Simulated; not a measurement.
**H on Ti(0001): change of the work function**

How does H on the fcc site change the work function of Ti(0001) as the layer fills?

Program: an electronic-structure code. Level of theory: plane-wave DFT, PBE, built-in PAW, in the first sound run; inputs show where later runs differ. Results are calculated unless marked as measured.

**1. The structure**

The cell holds 4 atoms: 4 Ti. Its edges and angles: a = 2.950 Å, b = 2.950 Å, c = 25.027 Å, α = 90.0°, β = 90.0°, γ = 60.0°. Vacuum lies along c.

**2. The clean slab**

The bare slab comes first, as the zero from which every change is counted. The two lowest layers are held at bulk places and the upper ones relax. The dipole correction removes the false field that a one-sided slab makes across the periodic vacuum, so each face gets a flat vacuum level of its own.

input.yaml reads:

```yaml
crystal:
  lattice:
    - [2.95, 0.0, 0.0]
    - [1.475, 2.5547749412, 0.0]
    - [0.0, 0.0, 25.0269]
  atoms:
    - { symbol: Ti, position: [0.6666666667, 0.6666666667, 0.3596130564] }
    - { symbol: Ti, position: [0.0, 0.0, 0.4532043521] }
    - { symbol: Ti, position: [0.6666666667, 0.6666666667, 0.5467956479] }
    - { symbol: Ti, position: [0.0, 0.0, 0.6403869436] }
kpoints:
  mp_grid: { grid: [12, 12, 1] }
hamiltonian:
  xc: pbe
scf:
  occupations: { method: fermi_dirac, width: 0.1 }
  convergence: { dr2_threshold: 1.0e-08 }
efield:
  axis: 3
  dipole_correction: true
  ramp_position: 0.97
  ramp_width: 0.06
relax:
  f_tol: 0.02
  max_steps: 60
  constraints: [{ sites: [0, 1] }]
output:
  write_potential: true
  write_density: true
  volumetric_format: npy
```

Started as:

```bash
$ dft run input.yaml --threads 8 --pin off --max-ram 12288MiB --backend cpu --events-out ev --progress --plain --runs-dir out
```

Numbers of over 12 decimals in the logs are rounded to 6 here.

Output:

```text
Engine: dft, x86_64-unknown-linux-gnu
Pseudopotentials: kind: paw
Pseudopotential: Ti, paw, valence charge 12, recommended cutoff 420 eV (normal), Ti.paw
Functional definition: PBE
  parameter kappa = 0.804
  parameter beta = 0.066725
  exchange = pbe_x(kappa = kappa, mu = beta*pi^2/3)
  correlation = pbe_c(beta = beta)
Crystal: 4 atoms, lattice volume = 188.617 Å³
Basis set: ecut = 420 eV, 3611 PW (Γ), exchange–correlation on 40×40×360 points (8 copies of the dense FFT grid, shifted against one another)
Bands: 29, of which v1, the nominal top of the filled ones, is band 24 counted from 1 (23 counted from 0)
Symmetry: 6 space group operations
k-points: 19 of 144 (time reversal used)
Non-local potential: Ti, projectors of the file, l = 0: 3, l = 1: 2, l = 2: 3, l = 3: 1
PAW form: soft (Blöchl's): semilocal exchange-correlation on the pseudo side does not see the compensation charge
PAW one-centre angular grid: Ti, 590 points (default); XC on 64 Gauss nodes
Initial density: superposition of atomic densities (neutral atoms: chi_scale 0, normalization atom), corrected by the library's trained network
Initial wavefunctions: pseudopotential atomic-orbital guess
Functional: x = pbe(κ = 0.804, μ = 0.219515), c = pbe(β = 0.066725)
SCF iter   1: F=—  HF=-9996.827743 eV  |F-HF|=—  |Δ(HF+E_count)|=         —  Δρ=6.22e-3  dr2=3.89e-1  ethr=1.77e-3  p=0.000 e·Å  D=1.55e-13 V/Å  ΔV_dip=-0.00 eV  dr2_dipole=9.47e-6  V_vac-E_F(+/−)=4.09/4.09 eV  ⟨swp⟩=7.0  Hψ=5629  notcnv=0
efield: sawtooth ramp at fractional position 0.9700 (set: `efield.ramp_position`, or a place that a band, a saddle search or an elastic batch's reference lends), width 0.0600; the density the first Hamiltonian is built on has a dipole p = 0.000 e·Å; the dipole correction subtracts the counter field D = 1.55e-13 V/Å, which shifts the + side's vacuum level by -0.00 eV against the − side's; the planar-averaged density in the ramp window peaks in size at 3.0e-5 e/Å³
automatic band count: the SCF goes on with 34 bands, as 29 were too few: the levels above may hold too much charge
preconditioner: auto → LDOS  [metal: Δε(μ)=0.033 eV  Ē_g=2.762 eV  σ=0.100 eV  W_gap=0.08  n_scr=16 (ndim 8)  ℏωp=10.8 eV  f_vac=0.550  D(μ)=8.41/eV (n_scr^D=88)  β→1.0]
SCF iter   2: F=—  HF=-9996.820566 eV  |F-HF|=—  |Δ(HF+E_count)|=   7.18e-3  Δρ=2.07e-3  dr2=1.66e-2  ethr=8.11e-4  p=-0.000 e·Å  D=-3.83e-5 V/Å  ΔV_dip=0.00 eV  dr2_dipole=2.48e-6  V_vac-E_F(+/−)=4.36/4.36 eV  ⟨swp⟩=1.9  Hψ=850  notcnv=0
SCF iter   3: F=—  HF=-9996.820325 eV  |F-HF|=—  |Δ(HF+E_count)|=   2.42e-4  Δρ=7.15e-4  dr2=2.59e-3  ethr=3.45e-5  p=-0.000 e·Å  D=-4.47e-5 V/Å  ΔV_dip=0.00 eV  dr2_dipole=9.95e-8  V_vac-E_F(+/−)=4.36/4.36 eV  ⟨swp⟩=2.1  Hψ=828  notcnv=0
SCF iter   4: F=—  HF=-9996.820198 eV  |F-HF|=—  |Δ(HF+E_count)|=   1.26e-4  Δρ=1.83e-4  dr2=7.43e-5  ethr=5.40e-6  p=-0.000 e·Å  D=-7.22e-6 V/Å  ΔV_dip=0.00 eV  dr2_dipole=6.13e-7  V_vac-E_F(+/−)=4.39/4.39 eV  ⟨swp⟩=2.0  Hψ=788  notcnv=0
SCF iter   5: F=—  HF=-9996.820297 eV  |F-HF|=—  |Δ(HF+E_count)|=   9.83e-5  Δρ=1.05e-4  dr2=4.27e-5  ethr=1.55e-7  p=-0.000 e·Å  D=-6.01e-6 V/Å  ΔV_dip=0.00 eV  dr2_dipole=2.19e-9  V_vac-E_F(+/−)=4.40/4.40 eV  ⟨swp⟩=3.4  Hψ=1270  notcnv=0
SCF iter   6: F=—  HF=-9996.820298 eV  |F-HF|=—  |Δ(HF+E_count)|=   1.46e-6  Δρ=3.45e-5  dr2=6.91e-6  ethr=8.90e-8  p=0.000 e·Å  D=5.35e-6 V/Å  ΔV_dip=-0.00 eV  dr2_dipole=7.05e-12  V_vac-E_F(+/−)=4.41/4.41 eV  ⟨swp⟩=2.2  Hψ=859  notcnv=0
SCF iter   7: F=—  HF=-9996.820326 eV  |F-HF|=—  |Δ(HF+E_count)|=   2.75e-5  Δρ=9.74e-6  dr2=2.32e-7  ethr=1.44e-8  p=0.000 e·Å  D=4.35e-6 V/Å  ΔV_dip=-0.00 eV  dr2_dipole=2.38e-10  V_vac-E_F(+/−)=4.41/4.41 eV  ⟨swp⟩=1.5  Hψ=670  notcnv=0
SCF iter   8: F=—  HF=-9996.820326 eV  |F-HF|=—  |Δ(HF+E_count)|=   3.11e-7  Δρ=4.96e-6  dr2=7.05e-8  ethr=4.82e-10  p=0.000 e·Å  D=3.41e-6 V/Å  ΔV_dip=-0.00 eV  dr2_dipole=1.55e-11  V_vac-E_F(+/−)=4.41/4.41 eV  ⟨swp⟩=3.0  Hψ=1246  notcnv=0
SCF iter   9: F=-9996.820326 eV  HF=-9996.820326 eV  |F-HF|=4.68e-9  |Δ(HF+E_count)|=   1.10e-8  Δρ=1.31e-6  dr2=3.16e-9  ethr=2.08e-11  p=0.000 e·Å  D=1.86e-6 V/Å  ΔV_dip=-0.00 eV  dr2_dipole=2.66e-11  V_vac-E_F(+/−)=4.41/4.41 eV  ⟨swp⟩=7.9  Hψ=4137  notcnv=0
SCF 1 converged in 9 iterations: F = -9996.820326 eV  dr2 = 3.16e-9
  greatest PAW one-centre occupation: 0.999 electrons in one spin orbital (limit 2), on the Ti atom at site 2 (counted from 0), in its partial waves of l = 0
relax step   1: F+E_penalty+E_count = -9996.82032589 eV  Δ(F+E_penalty+E_count) = +0.000e0 eV  max|allowed force component| = 6.136e-1 eV/Å  Δτ_max = 0.0000 Å  (9 SCF iters, accepted)
Bands: 34, of which v1, the nominal top of the filled ones, is band 24 counted from 1 (23 counted from 0)
Initial density: handed on by an earlier stage of this run
Initial wavefunctions: those handed on with the density
SCF iter   1: F=—  HF=-9997.020720 eV  |F-HF|=—  |Δ(HF+E_count)|=         —  Δρ=1.54e-2  dr2=3.23e0  ethr=3.10e-3  p=0.000 e·Å  D=6.89e-7 V/Å  ΔV_dip=-0.00 eV  dr2_dipole=2.03e-1  V_vac-E_F(+/−)=4.45/4.45 eV  ⟨swp⟩=4.8  Hψ=1854  notcnv=0
efield: sawtooth ramp at fractional position 0.9700 (set: `efield.ramp_position`, or a place that a band, a saddle search or an elastic batch's reference lends), width 0.0600; the density the first Hamiltonian is built on has a dipole p = 0.000 e·Å; the dipole correction subtracts the counter field D = 6.89e-7 V/Å, which shifts the + side's vacuum level by -0.00 eV against the − side's; the planar-averaged density in the ramp window peaks in size at 8.7e-6 e/Å³
preconditioner: auto → LDOS  [metal: Δε(μ)=0.006 eV  Ē_g=2.864 eV  σ=0.100 eV  W_gap=0.02  n_scr=16 (ndim 8)  ℏωp=10.8 eV  f_vac=0.560  D(μ)=7.32/eV (n_scr^D=62)  β→1.0]
SCF iter   2: F=—  HF=-9996.896708 eV  |F-HF|=—  |Δ(HF+E_count)|=   1.24e-1  Δρ=7.26e-3  dr2=5.18e-1  ethr=3.10e-3  p=0.018 e·Å  D=1.74e-2 V/Å  ΔV_dip=-0.44 eV  dr2_dipole=8.81e-2  V_vac-E_F(+/−)=4.00/4.43 eV  ⟨swp⟩=2.1  Hψ=1128  notcnv=0
SCF iter   3: F=—  HF=-9996.864920 eV  |F-HF|=—  |Δ(HF+E_count)|=   3.18e-2  Δρ=2.42e-3  dr2=6.44e-2  ethr=1.08e-3  p=0.007 e·Å  D=6.93e-3 V/Å  ΔV_dip=-0.17 eV  dr2_dipole=1.04e-2  V_vac-E_F(+/−)=4.26/4.43 eV  ⟨swp⟩=2.1  Hψ=988  notcnv=0
SCF iter   4: F=—  HF=-9996.859777 eV  |F-HF|=—  |Δ(HF+E_count)|=   5.14e-3  Δρ=9.85e-4  dr2=8.07e-3  ethr=1.34e-4  p=0.007 e·Å  D=6.69e-3 V/Å  ΔV_dip=-0.17 eV  dr2_dipole=2.47e-3  V_vac-E_F(+/−)=4.26/4.43 eV  ⟨swp⟩=2.1  Hψ=974  notcnv=0
SCF iter   5: F=—  HF=-9996.859573 eV  |F-HF|=—  |Δ(HF+E_count)|=   2.04e-4  Δρ=1.72e-4  dr2=9.56e-5  ethr=1.68e-5  p=0.006 e·Å  D=5.68e-3 V/Å  ΔV_dip=-0.14 eV  dr2_dipole=1.68e-5  V_vac-E_F(+/−)=4.29/4.43 eV  ⟨swp⟩=1.9  Hψ=759  notcnv=0
SCF iter   6: F=—  HF=-9996.859600 eV  |F-HF|=—  |Δ(HF+E_count)|=   2.68e-5  Δρ=9.00e-5  dr2=6.59e-5  ethr=1.99e-7  p=0.005 e·Å  D=5.13e-3 V/Å  ΔV_dip=-0.13 eV  dr2_dipole=5.10e-6  V_vac-E_F(+/−)=4.30/4.43 eV  ⟨swp⟩=2.3  Hψ=888  notcnv=0
SCF iter   7: F=—  HF=-9996.859608 eV  |F-HF|=—  |Δ(HF+E_count)|=   8.49e-6  Δρ=5.04e-5  dr2=8.15e-6  ethr=1.37e-7  p=0.005 e·Å  D=4.68e-3 V/Å  ΔV_dip=-0.12 eV  dr2_dipole=1.86e-6  V_vac-E_F(+/−)=4.31/4.43 eV  ⟨swp⟩=1.7  Hψ=678  notcnv=0
SCF iter   8: F=—  HF=-9996.859637 eV  |F-HF|=—  |Δ(HF+E_count)|=   2.93e-5  Δρ=1.65e-5  dr2=1.25e-6  ethr=1.70e-8  p=0.005 e·Å  D=4.37e-3 V/Å  ΔV_dip=-0.11 eV  dr2_dipole=3.62e-8  V_vac-E_F(+/−)=4.32/4.43 eV  ⟨swp⟩=2.5  Hψ=1020  notcnv=0
SCF iter   9: F=—  HF=-9996.859637 eV  |F-HF|=—  |Δ(HF+E_count)|=   1.31e-7  Δρ=6.35e-6  dr2=1.44e-7  ethr=2.60e-9  p=0.004 e·Å  D=4.27e-3 V/Å  ΔV_dip=-0.11 eV  dr2_dipole=6.30e-9  V_vac-E_F(+/−)=4.32/4.43 eV  ⟨swp⟩=2.1  Hψ=814  notcnv=0
SCF iter  10: F=—  HF=-9996.859637 eV  |F-HF|=—  |Δ(HF+E_count)|=   2.22e-8  Δρ=1.77e-6  dr2=1.73e-8  ethr=3.01e-10  p=0.004 e·Å  D=4.25e-3 V/Å  ΔV_dip=-0.11 eV  dr2_dipole=1.57e-9  V_vac-E_F(+/−)=4.32/4.43 eV  ⟨swp⟩=2.6  Hψ=940  notcnv=0
SCF iter  11: F=-9996.859638 eV  HF=-9996.859638 eV  |F-HF|=7.42e-10  |Δ(HF+E_count)|=   7.39e-9  Δρ=6.04e-7  dr2=2.40e-9  ethr=2.08e-11  p=0.004 e·Å  D=4.24e-3 V/Å  ΔV_dip=-0.11 eV  dr2_dipole=4.80e-10  V_vac-E_F(+/−)=4.32/4.43 eV  ⟨swp⟩=9.3  Hψ=3722  notcnv=0
SCF 2 converged in 11 iterations: F = -9996.859638 eV  dr2 = 2.40e-9
  greatest PAW one-centre occupation: 0.999 electrons in one spin orbital (limit 2), on the Ti atom at site 1 (counted from 0), in its partial waves of l = 0
relax step   2: F+E_penalty+E_count = -9996.85963751 eV  Δ(F+E_penalty+E_count) = -3.931e-2 eV  max|allowed force component| = 4.318e-1 eV/Å  Δτ_max = 0.1956 Å  (11 SCF iters, accepted)
iter 1 solved again at ethr=1.59e-3 eV; its pass at ethr=3.10e-3 eV (dr2=7.66e-1 eV) is discarded
SCF iter   1: F=—  HF=-9996.908498 eV  |F-HF|=—  |Δ(HF+E_count)|=         —  Δρ=7.69e-3  dr2=8.62e-1  ethr=1.59e-3  p=0.004 e·Å  D=4.24e-3 V/Å  ΔV_dip=-0.11 eV  dr2_dipole=4.10e-2  V_vac-E_F(+/−)=4.31/4.42 eV  ⟨swp⟩=1.0  Hψ=2302  notcnv=0
efield: sawtooth ramp at fractional position 0.9700 (set: `efield.ramp_position`, or a place that a band, a saddle search or an elastic batch's reference lends), width 0.0600; the density the first Hamiltonian is built on has a dipole p = 0.004 e·Å; the dipole correction subtracts the counter field D = 4.24e-3 V/Å, which shifts the + side's vacuum level by -0.11 eV against the − side's; the planar-averaged density in the ramp window peaks in size at 7.3e-6 e/Å³
preconditioner: auto → LDOS  [metal: Δε(μ)=0.012 eV  Ē_g=2.791 eV  σ=0.100 eV  W_gap=0.03  n_scr=16 (ndim 8)  ℏωp=10.8 eV  f_vac=0.555  D(μ)=7.84/eV (n_scr^D=74)  β→1.0]
SCF iter   2: F=—  HF=-9996.881429 eV  |F-HF|=—  |Δ(HF+E_count)|=   2.71e-2  Δρ=3.90e-3  dr2=1.36e-1  ethr=1.59e-3  p=-0.001 e·Å  D=-1.03e-3 V/Å  ΔV_dip=0.03 eV  dr2_dipole=2.98e-5  V_vac-E_F(+/−)=4.46/4.44 eV  ⟨swp⟩=2.1  Hψ=803  notcnv=0
SCF iter   3: F=—  HF=-9996.876845 eV  |F-HF|=—  |Δ(HF+E_count)|=   4.58e-3  Δρ=1.02e-3  dr2=7.96e-3  ethr=2.84e-4  p=0.001 e·Å  D=1.33e-3 V/Å  ΔV_dip=-0.03 eV  dr2_dipole=4.47e-4  V_vac-E_F(+/−)=4.39/4.43 eV  ⟨swp⟩=2.0  Hψ=893  notcnv=0
SCF iter   4: F=—  HF=-9996.876302 eV  |F-HF|=—  |Δ(HF+E_count)|=   5.43e-4  Δρ=2.15e-4  dr2=1.88e-4  ethr=1.66e-5  p=0.001 e·Å  D=1.32e-3 V/Å  ΔV_dip=-0.03 eV  dr2_dipole=4.33e-5  V_vac-E_F(+/−)=4.39/4.43 eV  ⟨swp⟩=2.0  Hψ=779  notcnv=0
SCF iter   5: F=—  HF=-9996.876324 eV  |F-HF|=—  |Δ(HF+E_count)|=   2.20e-5  Δρ=8.59e-5  dr2=4.19e-5  ethr=3.92e-7  p=0.002 e·Å  D=1.54e-3 V/Å  ΔV_dip=-0.04 eV  dr2_dipole=6.00e-6  V_vac-E_F(+/−)=4.39/4.42 eV  ⟨swp⟩=2.3  Hψ=962  notcnv=0
SCF iter   6: F=—  HF=-9996.876353 eV  |F-HF|=—  |Δ(HF+E_count)|=   2.92e-5  Δρ=3.19e-5  dr2=6.27e-6  ethr=8.73e-8  p=0.002 e·Å  D=1.75e-3 V/Å  ΔV_dip=-0.04 eV  dr2_dipole=2.47e-7  V_vac-E_F(+/−)=4.38/4.42 eV  ⟨swp⟩=2.0  Hψ=789  notcnv=0
SCF iter   7: F=—  HF=-9996.876383 eV  |F-HF|=—  |Δ(HF+E_count)|=   3.03e-5  Δρ=1.32e-5  dr2=9.86e-7  ethr=1.31e-8  p=0.002 e·Å  D=1.88e-3 V/Å  ΔV_dip=-0.05 eV  dr2_dipole=1.34e-7  V_vac-E_F(+/−)=4.38/4.42 eV  ⟨swp⟩=2.1  Hψ=797  notcnv=0
SCF iter   8: F=—  HF=-9996.876384 eV  |F-HF|=—  |Δ(HF+E_count)|=   1.86e-7  Δρ=5.15e-6  dr2=2.27e-7  ethr=2.05e-9  p=0.002 e·Å  D=1.96e-3 V/Å  ΔV_dip=-0.05 eV  dr2_dipole=1.80e-8  V_vac-E_F(+/−)=4.37/4.42 eV  ⟨swp⟩=2.0  Hψ=828  notcnv=0
SCF iter   9: F=-9996.876384 eV  HF=-9996.876384 eV  |F-HF|=5.98e-9  |Δ(HF+E_count)|=   1.34e-8  Δρ=1.62e-6  dr2=7.65e-9  ethr=2.08e-11  p=0.002 e·Å  D=1.99e-3 V/Å  ΔV_dip=-0.05 eV  dr2_dipole=3.67e-10  V_vac-E_F(+/−)=4.37/4.42 eV  ⟨swp⟩=8.6  Hψ=4541  notcnv=0
SCF 3 converged in 9 iterations: F = -9996.876384 eV  dr2 = 7.65e-9
relax step   3: F+E_penalty+E_count = -9996.87638356 eV  Δ(F+E_penalty+E_count) = -1.675e-2 eV  max|allowed force component| = 1.190e-2 eV/Å  Δτ_max = 0.0899 Å  (9 SCF iters, accepted)
NSCF: frozen V_eff on 19 k-points
the band table was solved once a step of the walk had ended and its energy, with any forces and stress, was formed, with the checks that follow a solve (2893 applications of the Hamiltonian). They found nothing against the state; the energy, forces and stress were not computed again (output.eigenvalues in the input reference)
WARN: The input density's exchange-correlation potential varies sharply where the density is thin. Do not read a vacuum level from v_tot or v_xc, or from such a field of the output density. On a cell that repeats whose density bears no net charge and no dipole along the vacuum's axis use v_es (v_loc + v_h of the components); under efield.dipole_correction with no amplitude use v_es + v_field, which holds any external [...]
SCF converged after 9 iterations
Free energy (F): -9996.876384 eV
Harris-Foulkes:  -9996.876384 eV  (|F-HF|=5.98e-9)
Internal energy: -9996.623465 eV  (E = F + TS)
E sigma→0 (E₀):  -9996.749924 eV
Entropy (-TS):   -0.252919 eV (-63.230 meV/atom)
Fermi energy:    2.290332 eV
Dipole field:    D = 0.002018 V/Å  (p = 0.002103 e·Å, saw-weighted, corrected)
Work function:   Φ+ = 4.3729 eV   Φ− = 4.4234 eV
Levels:          The Fermi level and band energies are counted from a zero that moves with the ramp; work functions are not
--- Per-component energies (eV) ---
  E_band       = -1160.708069
  E_kinetic    = 1085.706678
  E_local      = -50168.130298  (includes V_loc(G=0)·N_el)
  E_nonlocal   = 34.277154
  E_hartree    = 24527.750852
  E_xc         = -386.964371
  E_vxc        = -483.802244  (∫ρ·V_xc dr)
  E_paw        = -4190.770095  (= ΣΔE_a)
  E_vpaw       = -684.249598  (= ΣTr[D̂ρ^β])
  E_aug_tail   = 0.000492  (compensation charges beyond the density's cutoff)
  E_efield     = 0.000002  (sawtooth field / dipole correction)
  E_vefield    = 0.000915  (∫n·V_field dr)
  E_ewald      = 19101.506122
  E_smearing   = -0.252919  (= −TS)
  E_closure    = 0.000000  (closes the sum)
  Σ components = -9996.876384   (vs F -9996.876384, Δ=0.00e0)
--- Forces (eV/Å), atoms counted from 1 ---
  atom   1  Ti    -0.00000000     0.00000000     0.60717119
  atom   2  Ti    -0.00000000    -0.00000000    -0.58698473
  atom   3  Ti    -0.00000000     0.00000000    -0.00824517
  atom   4  Ti    -0.00000000    -0.00000000    -0.01190271
  max |Σ_I F_I| component: 3.86e-5 eV/Å
--- Band table (eV; the first three rows and the last of 19) ---
  k-point 0: bands = [... 20 lower, 2.0512, 2.2819, 2.7160, 2.7943, 2.9364, 2.9364, 3.0094, 3.0094, ... 6 higher]
  k-point 1: bands = [... 20 lower, 1.9894, 2.2496, 2.5399, 2.6448, 2.8456, 2.9373, 3.0405, 3.0898, ... 6 higher]
  k-point 2: bands = [... 20 lower, 1.7486, 2.0197, 2.1514, 2.4575, 2.5617, 2.7274, 3.0024, 3.2370, ... 6 higher]
  k-point 18: bands = [... 20 lower, 1.1279, 1.5089, 1.5929, 2.2386, 2.2466, 2.3803, 2.4174, 2.5706, ... 6 higher]
--- Relaxed structure (3 steps of the walk, 3 accepted, 0 SCFs on fresh bases) ---
  F+E_penalty+E_count = -9996.87638356 eV   max|allowed force component| = 1.190e-2 eV/Å
  atoms:
    - { symbol: Ti, position: [0.666667, 0.666667, 0.3596130564] }
    - { symbol: Ti, position: [0.0, 0.0, 0.4532043521] }
    - { symbol: Ti, position: [0.666667, 0.666667, 0.549513] }
    - { symbol: Ti, position: [0, 0, 0.636167] }
```

Wall time 9.2 s (8 threads of Intel Xeon Platinum 8259CL at 2.50GHz (Skylake/Cascade Lake), shared host); peak memory 0.7 GiB.

Relaxation path:

| step | energy less that of the first step (eV) | largest force component (eV/Å) |
| --- | --- | --- |
| 1 | 0.0000 | 0.6136 |
| 2 | -0.0393 | 0.4318 |
| 3 | -0.0561 | 0.0119 |

The run keeps the 6 symmetry operations that it works with, so distortions that break them were not tested.

The atoms that moved most (Å):

| atom | dx | dy | dz | length |
| --- | --- | --- | --- | --- |
| Ti4 | 0.000 | 0.000 | -0.106 | 0.106 |
| Ti3 | 0.000 | 0.000 | 0.068 | 0.068 |

The relaxed structure:

```xyz
4
Lattice="2.9500 0.0000 0.0000 1.4750 2.5548 0.0000 0.0000 0.0000 25.0269" Properties=species:S:1:pos:R:3
Ti    2.9500    1.7032    9.0000
Ti    0.0000    0.0000   11.3423
Ti    2.9500    1.7032   13.7526
Ti    0.0000    0.0000   15.9213
```

Numbers from this step:

| Quantity | Value |
| --- | --- |
| energy at zero smearing | -9996.7499 eV |
| work function, upper face | 4.373 eV |
| work function, lower face | 4.423 eV |
| dipole along the normal | 0.002103 e·Å |
| step between the vacuum levels | -0.05050 eV |

Running mean over 2.342 Å of the planar mean; the ramp of the sawtooth is left out. The electron's electrostatic potential energy less the Fermi level by z:

z (Å), electron's electrostatic potential energy less the Fermi level (eV) and a bar from the least value:
```
      3.5       4.42 ##############################
      4.0       4.42 ##############################
      4.5       4.42 ##############################
      5.0       4.40 ##############################
      5.5       4.36 ##############################
      6.0       4.24 ##############################
      6.5       3.89 #############################
      7.0       2.89 ##########################
      7.5       0.39 ####################
      8.0      -3.13 ###########
      8.5      -5.88 ####
      9.0      -6.74 ##
      9.5      -6.71 ##
     10.0      -6.59 ###
     10.5      -6.56 ###
     11.0      -6.58 ###
     11.5      -6.56 ###
     12.0      -6.38 ###
     12.5      -6.24 ####
     13.0      -6.32 ###
     13.5      -6.57 ###
     14.0      -6.94 ##
     14.5      -7.53 
     15.0      -7.68 
     15.5      -7.32 #
     16.0      -6.81 ##
     16.5      -5.57 #####
     17.0      -2.61 #############
     17.5       0.85 #####################
     18.0       3.07 ###########################
     18.5       3.92 #############################
     19.0       4.22 #############################
     19.5       4.32 ##############################
     20.0       4.36 ##############################
     20.5       4.37 ##############################
     21.0       4.37 ##############################
     21.5       4.37 ##############################
```

The relaxation took 3 steps and lowered the energy by 0.056 eV; the largest force on the free atoms ends at 0.012 eV/Å.

The work function of the upper face is 4.37 eV.

(Continued in part 2 of 5.)

[Logs are printed without paths, hosts, clocks, repeated set-up lines and the standing remarks that a program may print on its own settings, such as how far it seeks lower states.]

[Hosts, paths, dates, database ids (printed as entryN), source tags and the programs' standing remarks are cut or masked in the printed files.]

[Maps of the electrostatic potential energy from the program leave out the sawtooth potential of an applied field or a dipole correction, so their vacuum need not be flat; planar profiles and work functions include it.]
